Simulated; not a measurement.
# Resistance of the hcp Ru(0001) / hcp Re(0001) interface, part 3 of 3

Wanted: 2AR for the hcp Ru(0001) / hcp Re(0001) interface, at several levels.

unnamed code; plane-wave DFT, PBE, PAW files; ballistic transport by layer matching (Landauer), zero bias; PAW set soft_1 (the session's first sound run).

So far, T over the leads' mean channel count: step 3 (resistance: PBE) 0.659; step 5 (least span asked of the mesh across the current 40 Å, PBE) 0.673; step 7 (LDA) 0.662; step 9 (r2SCAN) 0.652; step 11 (in plane spacing 2.7058 Å, lattice of Ru, PBE) 0.634.

## 12. Transmission: PBE on the upper metal's lattice, in plane spacing 2.7608 Å, lattice of Re

And the upper metal's lattice, which puts it on the lower one. To save time only the energies from -0.06 to 0.06 eV are solved. The mesh is 52×52 and the cutoff, the files' own for this level, 420 eV.

This step: plane-wave DFT, PBE, PAW files; ballistic transport by layer matching (Landauer), zero bias; PAW set soft_1.

The cell differs from the one that the last finished run ended in (a 2.706 → 2.761 Å, b 2.706 → 2.761 Å, c 53.539 → 51.427 Å).

Input file input.yaml:

```yaml
crystal:
  lattice:
    - [2.7608, 0.0, 0.0]
    - [-1.3804, 2.3909229348, 0.0]
    - [0.0, 0.0, 51.4271604127]
  atoms:
    - { symbol: Ru, position: [0.0, 0.0, 0.0194449779] }
    - { symbol: Ru, position: [0.3333333333, 0.6666666667, 0.0594335109] }
    - { symbol: Ru, position: [0.0, 0.0, 0.0994220439] }
    - { symbol: Ru, position: [0.3333333333, 0.6666666667, 0.1394105769] }
    - { symbol: Ru, position: [0.0, 0.0, 0.1793991099] }
    - { symbol: Ru, position: [0.3333333333, 0.6666666667, 0.2193876429] }
    - { symbol: Ru, position: [0.0, 0.0, 0.2593761759] }
    - { symbol: Ru, position: [0.3333333333, 0.6666666667, 0.2993647089] }
    - { symbol: Ru, position: [0.0, 0.0, 0.3393532419] }
    - { symbol: Ru, position: [0.3333333333, 0.6666666667, 0.3793417749] }
    - { symbol: Ru, position: [0.0, 0.0, 0.4193303079] }
    - { symbol: Ru, position: [0.3333333333, 0.6666666667, 0.4593188409] }
    - { symbol: Re, position: [0.0, 0.0, 0.5009855076] }
    - { symbol: Re, position: [0.3333333333, 0.6666666667, 0.5443303079] }
    - { symbol: Re, position: [0.0, 0.0, 0.5876751082] }
    - { symbol: Re, position: [0.3333333333, 0.6666666667, 0.6310199086] }
    - { symbol: Re, position: [0.0, 0.0, 0.6743647089] }
    - { symbol: Re, position: [0.3333333333, 0.6666666667, 0.7177095093] }
    - { symbol: Re, position: [0.0, 0.0, 0.7610543096] }
    - { symbol: Re, position: [0.3333333333, 0.6666666667, 0.8043991099] }
    - { symbol: Re, position: [0.0, 0.0, 0.8477439103] }
    - { symbol: Re, position: [0.3333333333, 0.6666666667, 0.8910887106] }
    - { symbol: Re, position: [0.0, 0.0, 0.9344335109] }
    - { symbol: Re, position: [0.3333333333, 0.6666666667, 0.9777783113] }
kpoints:
  mp_grid: { grid: [16, 16, 1] }
hamiltonian:
  xc: pbe
  pseudopotentials: { kind: paw, paw: { folder: soft_1 } }
scf:
  occupations: { method: fermi_dirac, width: 0.1 }
output:
  transmission:
    leads: [[5, 7], [17, 19]]
    kmesh: [52, 52]
    e_range: [-0.06, 0.06]
    de: 0.04
  write_potential: true
  write_density: true
  volumetric_format: npy
```

On the command line:

```console
$ dft run input.yaml --threads 4 --pin off --max-ram 15360MiB --backend cpu --events-out ev --progress --plain --runs-dir out
```

Numbers of over 12 decimals in the logs are rounded to 6 here.

Output:

```text
[...]
Crystal: 24 atoms, lattice volume = 339.463 Å³
Basis set: ecut = 420 eV, 6633 PW (Γ)
Bands: 224, of which v1, the nominal top of the filled ones, is band 186 counted from 1 (185 counted from 0)
Symmetry: 12 space group operations
[...]
k-points: 30 of 256
[...]
SCF iter   1: F=—  HF=-201005.772892 eV  |F-HF|=—  |Δ(HF+E_count)|=         —  Δρ=1.72e-1  dr2=6.08e3  ethr=3.10e-3  ⟨swp⟩=5.0  Hψ=21031  notcnv=0  defer=12
[...]
SCF iter  11: F=-200976.285715 eV  HF=-200976.285715 eV  |F-HF|=4.74e-8  |Δ(HF+E_count)|=   3.61e-9  Δρ=4.55e-7  dr2=4.77e-8  ethr=2.69e-11  ⟨swp⟩=5.6  Hψ=16182  notcnv=0
SCF 1 converged in 11 iterations: F = -200976.285715 eV  dr2 = 4.77e-8
[...]
transmission: 1441 of 14364 steps passed
transmission: 2874 of 14364 steps passed
[...]
transmission: 14364 of 14364 steps passed
SCF converged after 11 iterations
Free energy (F): -200976.285715 eV
[...]
Internal energy: -200975.642390 eV  (E = F + TS)
E sigma→0 (E₀):  -200975.964053 eV
Entropy (-TS):   -0.643326 eV (-26.805 meV/atom)
Fermi energy:    23.712752 eV
[...]
--- Band table (eV; the first three rows and the last of 30) ---
  k-point 0: bands = [... 182 lower, 22.4452, 22.6135, 22.6135, 22.7375, 22.7375, 22.8020, 22.8020, 22.9301, ... 34 higher]
  k-point 1: bands = [... 182 lower, 22.5523, 22.5564, 22.6075, 22.6797, 22.7487, 22.7753, 22.7870, 22.9312, ... 34 higher]
  k-point 2: bands = [... 182 lower, 22.5720, 22.6371, 22.6757, 22.6804, 22.7679, 22.8121, 22.9055, 22.9315, ... 34 higher]
  k-point 29: bands = [... 182 lower, 23.6668, 24.1335, 24.1355, 24.6853, 24.6870, 24.7117, 24.7164, 24.7634, ... 34 higher]
--- Transmission ---
  basis      : 55 plane waves across, 57 finite elements along
  points     : 252, standing for a mesh of 52 x 52
[...]
channels       : 1.462278e0 a spin
[...]
slowest decay  : 0.0180 /Å at (0.3269, 0.0000)
[...]
channels       : 1.308432e0 a spin
[...]
slowest decay  : 0.0089 /Å at (0.1346, 0.0769)
  junction   : crystal 0 to crystal 1, 13.01 to 35.10 Å
    transmission   : 9.485152e-1 a spin
[...]
```

Run time: 1.8 min. Hardware: 4 threads of Arm Neoverse V1, shared host; peak memory 2.6 GiB; 6.7 min of CPU time.

Numbers from this step:

| Quantity | Value |
| --- | --- |
| free energy | -200976.2857 eV |
| energy at zero smearing | -200975.9641 eV |
| Fermi energy | 23.71 eV |
| cell area | 6.601 Å² |
| step of the lead's potential | 0.5 meV |
| step of the upper lead's potential | 2.3 meV |

Per spin. The transmission, zone mean by energy, zero at the Fermi level:

```
energy (eV)  transmission, zone mean
    -0.0600                    0.951
    -0.0200                    0.949
     0.0200                    0.958
     0.0600                    0.956
```

Over the solved energies the transmission per spin lies between 0.949 and 0.958, out of 1.45 channels of the lead on average (up to 1.46).

## 13. Resistance: PBE on the upper metal's lattice

This step: plane-wave DFT, PBE, PAW files; ballistic transport by layer matching (Landauer), zero bias; specific resistance of one interface, 1/T less the mean of the leads' 1/N; PAW set soft_1.

Numbers from this step:

- area resistance: 0.2744 fΩ m²
- T over the leads' mean channel count: 0.6910
- twice the interface resistance (2AR, or 2AR* for magnets): 0.5489 fΩ m²

Twice the interface resistance is 0.549 fΩ m² here, against 0.626 in the first run; 69.1 % of the two leads' mean channel count pass, 65.9 % before.

## 14. Transmission: PBE with spin-orbit coupling, k-mesh 13×13×1, least span asked of the mesh across the current 70 Å

Heavy elements are present, so the run is repeated with two-component spinors; it costs several times more and takes a coarser mesh. To save time only the energies from -0.04 to 0.04 eV are solved. The mesh is 30×30 and the cutoff, the files' own for this level, 420 eV.

This step: plane-wave DFT, PBE, fully relativistic PAW files, spin-orbit coupling; ballistic transport by layer matching (Landauer), zero bias; PAW set soft_1.

Input file input.yaml:

```yaml
crystal:
  lattice:
    - [2.7333, 0.0, 0.0]
    - [-1.36665, 2.3671072362, 0.0]
    - [0.0, 0.0, 52.467193596]
  atoms:
    - { symbol: Ru, position: [0.0, 0.0, 0.019059529] }
    - { symbol: Ru, position: [0.3333333333, 0.6666666667, 0.059048062] }
    - { symbol: Ru, position: [0.0, 0.0, 0.099036595] }
    - { symbol: Ru, position: [0.3333333333, 0.6666666667, 0.139025128] }
    - { symbol: Ru, position: [0.0, 0.0, 0.179013661] }
    - { symbol: Ru, position: [0.3333333333, 0.6666666667, 0.219002194] }
    - { symbol: Ru, position: [0.0, 0.0, 0.258990727] }
    - { symbol: Ru, position: [0.3333333333, 0.6666666667, 0.29897926] }
    - { symbol: Ru, position: [0.0, 0.0, 0.338967793] }
    - { symbol: Ru, position: [0.3333333333, 0.6666666667, 0.378956326] }
    - { symbol: Ru, position: [0.0, 0.0, 0.418944859] }
    - { symbol: Ru, position: [0.3333333333, 0.6666666667, 0.458933392] }
    - { symbol: Re, position: [0.0, 0.0, 0.5006000587] }
    - { symbol: Re, position: [0.3333333333, 0.6666666667, 0.543944859] }
    - { symbol: Re, position: [0.0, 0.0, 0.5872896593] }
    - { symbol: Re, position: [0.3333333333, 0.6666666667, 0.6306344597] }
    - { symbol: Re, position: [0.0, 0.0, 0.67397926] }
    - { symbol: Re, position: [0.3333333333, 0.6666666667, 0.7173240603] }
    - { symbol: Re, position: [0.0, 0.0, 0.7606688607] }
    - { symbol: Re, position: [0.3333333333, 0.6666666667, 0.804013661] }
    - { symbol: Re, position: [0.0, 0.0, 0.8473584614] }
    - { symbol: Re, position: [0.3333333333, 0.6666666667, 0.8907032617] }
    - { symbol: Re, position: [0.0, 0.0, 0.934048062] }
    - { symbol: Re, position: [0.3333333333, 0.6666666667, 0.9773928624] }
kpoints:
  mp_grid: { grid: [13, 13, 1] }
hamiltonian:
  xc: pbe
  pseudopotentials: { kind: paw_fr, paw: { folder: soft_1 } }
scf:
  occupations: { method: fermi_dirac, width: 0.1 }
output:
  transmission:
    leads: [[5, 7], [17, 19]]
    kmesh: [30, 30]
    e_range: [-0.04, 0.04]
    de: 0.04
magnetization:
  noncollinear: true
  spin_orbit: true
```

Output:

```text
[...]
non-collinear run that drives no moment, with spin-orbit: no starting moment large enough to seed its density (crystal.atoms[].spin), no starting occupations that ask for one, no magnetisation constraint and no magnetic field, so the semilocal B_xc is pinned to zero
Crystal: 24 atoms, lattice volume = 339.463 Å³
Basis set: ecut = 420 eV, 6685 PW (Γ)
Bands: 448, of which v1, the nominal top of the filled ones, is band 372 counted from 1 (371 counted from 0)
Symmetry: 12 space group operations + 12 with time reversal
[...]
k-points: 21 of 169
Projection manifold: j_resolved (fully-relativistic pseudo-atomic orbitals)
[...]
SCF iter   1: F=—  HF=-201347.379925 eV  |F-HF|=—  |Δ(HF+E_count)|=         —  Δρ=1.70e-1  dr2=5.78e3  dr2_m=0.00e0 (ungated)  ethr=3.10e-3  |M|=0.00e0 ∫|m|=0.00e0 μB  |m|>n=0.0e0 m-floor=0.0e0 τ_xc=0.0e0  β_m=0.30  ⟨swp⟩=5.1  Hψ=21096  notcnv=0  defer=34
[...]
spin=Noncollinear: Kerker preconditioning applied to the charge; magnetization (m_x, m_y, m_z) channels mix plain (no charge-response kernel on spin).
SCF iter   2: F=—  HF=-201324.591654 eV  |F-HF|=—  |Δ(HF+E_count)|=    2.28e1  Δρ=7.60e-2  dr2=8.14e2  dr2_m=0.00e0 (ungated)  ethr=3.10e-3  |M|=0.00e0 ∫|m|=0.00e0 μB  |m|>n=0.0e0 m-floor=0.0e0 τ_xc=0.0e0  β_m=0.39  ⟨swp⟩=2.1  Hψ=9244  notcnv=0  defer=270
[...]
SCF iter  15: F=-201318.685897 eV  HF=-201318.685897 eV  |F-HF|=6.73e-8  |Δ(HF+E_count)|=   2.10e-8  Δρ=2.71e-6  dr2=7.21e-8  dr2_m=0.00e0 (ungated)  ethr=2.69e-11  |M|=0.00e0 ∫|m|=0.00e0 μB  |m|>n=0.0e0 m-floor=0.0e0 τ_xc=0.0e0  ⟨swp⟩=5.5  Hψ=13044  notcnv=0
SCF 1 converged in 15 iterations: F = -201318.685897 eV  dr2 = 7.21e-8
[...]
transmission: 520 of 5187 steps passed
transmission: 1058 of 5187 steps passed
[...]
transmission: 5187 of 5187 steps passed
SCF converged after 15 iterations
Magnetization: |M| = 0.0000 μB,  M = (+0.0000, +0.0000, +0.0000) μB
Absolute magnetization: 0.0000 μB (∫|m|)
  site 0: m = (+0.0000, +0.0000, +0.0000) μB, |m| = 0.0000 μB  (R = 1.08 Å)
  site 1: m = (+0.0000, +0.0000, +0.0000) μB, |m| = 0.0000 μB  (R = 1.08 Å)
  site 2: m = (+0.0000, +0.0000, +0.0000) μB, |m| = 0.0000 μB  (R = 1.08 Å)
  site 3: m = (+0.0000, +0.0000, +0.0000) μB, |m| = 0.0000 μB  (R = 1.08 Å)
  site 4: m = (+0.0000, +0.0000, +0.0000) μB, |m| = 0.0000 μB  (R = 1.08 Å)
  site 5: m = (+0.0000, +0.0000, +0.0000) μB, |m| = 0.0000 μB  (R = 1.08 Å)
  site 6: m = (+0.0000, +0.0000, +0.0000) μB, |m| = 0.0000 μB  (R = 1.08 Å)
  site 7: m = (+0.0000, +0.0000, +0.0000) μB, |m| = 0.0000 μB  (R = 1.08 Å)
  site 8: m = (+0.0000, +0.0000, +0.0000) μB, |m| = 0.0000 μB  (R = 1.08 Å)
  site 9: m = (+0.0000, +0.0000, +0.0000) μB, |m| = 0.0000 μB  (R = 1.08 Å)
  site 10: m = (+0.0000, +0.0000, +0.0000) μB, |m| = 0.0000 μB  (R = 1.08 Å)
  site 11: m = (+0.0000, +0.0000, +0.0000) μB, |m| = 0.0000 μB  (R = 1.08 Å)
  site 12: m = (+0.0000, +0.0000, +0.0000) μB, |m| = 0.0000 μB  (R = 1.11 Å)
  site 13: m = (+0.0000, +0.0000, +0.0000) μB, |m| = 0.0000 μB  (R = 1.13 Å)
  site 14: m = (+0.0000, +0.0000, +0.0000) μB, |m| = 0.0000 μB  (R = 1.13 Å)
  site 15: m = (+0.0000, +0.0000, +0.0000) μB, |m| = 0.0000 μB  (R = 1.13 Å)
  site 16: m = (+0.0000, +0.0000, +0.0000) μB, |m| = 0.0000 μB  (R = 1.13 Å)
  site 17: m = (+0.0000, +0.0000, +0.0000) μB, |m| = 0.0000 μB  (R = 1.13 Å)
  site 18: m = (+0.0000, +0.0000, +0.0000) μB, |m| = 0.0000 μB  (R = 1.13 Å)
  site 19: m = (+0.0000, +0.0000, +0.0000) μB, |m| = 0.0000 μB  (R = 1.13 Å)
  site 20: m = (+0.0000, +0.0000, +0.0000) μB, |m| = 0.0000 μB  (R = 1.13 Å)
  site 21: m = (+0.0000, +0.0000, +0.0000) μB, |m| = 0.0000 μB  (R = 1.13 Å)
  site 22: m = (+0.0000, +0.0000, +0.0000) μB, |m| = 0.0000 μB  (R = 1.13 Å)
  site 23: m = (+0.0000, +0.0000, +0.0000) μB, |m| = 0.0000 μB  (R = 1.11 Å)
Free energy (F): -201318.685897 eV
[...]
Internal energy: -201318.052799 eV  (E = F + TS)
E sigma→0 (E₀):  -201318.369348 eV
Entropy (-TS):   -0.633098 eV (-26.379 meV/atom)
Fermi energy:    23.789078 eV
[...]
--- Band table (eV; the first three rows and the last of 21) ---
  k-point 0: bands = [... 368 lower, 22.6343, 22.6343, 22.7553, 22.7553, 22.8012, 22.8012, 22.8827, 22.8827, ... 72 higher]
  k-point 1: bands = [... 368 lower, 22.6364, 22.6364, 22.6621, 22.6621, 22.7625, 22.7625, 22.8367, 22.8367, ... 72 higher]
  k-point 2: bands = [... 368 lower, 22.8153, 22.8153, 22.8194, 22.8194, 22.8706, 22.8706, 22.8974, 22.8974, ... 72 higher]
  k-point 20: bands = [... 368 lower, 24.1540, 24.1540, 24.6270, 24.6270, 24.6370, 24.6370, 24.6959, 24.6959, ... 72 higher]
--- Transmission ---
  basis      : 55 plane waves across, 57 finite elements along
  points     : 91, standing for a mesh of 30 x 30
[...]
channels       : 2.697778e0 of both spins
[...]
slowest decay  : 0.0631 /Å at (0.3000, 0.0333)
[...]
channels       : 1.928889e0 of both spins
[...]
slowest decay  : 0.0033 /Å at (0.2333, 0.0333)
  junction   : crystal 0 to crystal 1, 13.24 to 34.92 Å
    transmission   : 1.283049e0 of both spins
[...]
```

Run time: 12 min. Hardware: 4 threads; peak memory 9.1 GiB; 47 min of CPU time.

Numbers from this step:

* free energy: -201318.6859 eV
* energy at zero smearing: -201318.3693 eV
* Fermi energy: 23.79 eV
* cell area: 6.470 Å²
* step of the lead's potential: 3 meV
* step of the upper lead's potential: 5.3 meV

Both spins together. Table of transmission, zone mean by energy, zero at the Fermi level:

```
energy (eV)  transmission, zone mean
    -0.0400                     1.29
     0.0000                     1.28
     0.0400                     1.23
```

Over the solved energies the transmission, both spins together, lies between 1.23 and 1.29, out of 2.72 channels of the lead on average (up to 2.75).

## 15. Resistance: PBE with spin-orbit coupling

This step: plane-wave DFT, PBE, fully relativistic PAW files, spin-orbit coupling; ballistic transport by layer matching (Landauer), zero bias; specific resistance of one interface, 1/T less the mean of the leads' 1/N; PAW set soft_1.

This step gave:

* area resistance: 0.5706 fΩ m²
* T over the leads' mean channel count: 0.5486
* twice the interface resistance (2AR, or 2AR* for magnets): 1.141 fΩ m²

Twice the interface resistance is 1.14 fΩ m² here, against 0.626 in the first run; 54.9 % of the two leads' mean channel count pass, 65.9 % before.

## 16. Summary of results

| Quantity | Value |
| --- | --- |
| 2AR, PBE | 0.626 fΩ m² |
| 2AR, LDA | 0.616 fΩ m² |
| 2AR, r2SCAN | 0.647 fΩ m² |
| 2AR, PBE on the lower metal's lattice | 0.682 fΩ m² |
| 2AR, PBE on the upper metal's lattice | 0.549 fΩ m² |
| 2AR, PBE with spin-orbit coupling | 1.14 fΩ m² |

One interface gives 2AR = 0.626 fΩ m² (PBE). The functionals span 0.616 to 0.647 fΩ m². A mesh a third as fine gives 0.579 against 0.626 fΩ m². With a misfit of 2 %, the choice of the common lattice gives 0.682 on the lower metal's and 0.549 fΩ m² on the upper one's. Spin-orbit coupling changes it from 0.63 to 1.1 fΩ m², on a coarser mesh. The formula assumes diffuse scattering between interfaces; layers sit on ideal sites at each metal's own atomic volume.

[Logs are printed without paths, hosts, clocks, repeated set-up lines and the standing remarks that a program may print on its own settings, such as how far it seeks lower states.]

[Hosts, paths, dates, database ids (printed as entryN), source tags and the programs' standing remarks are cut or masked in the printed files.]
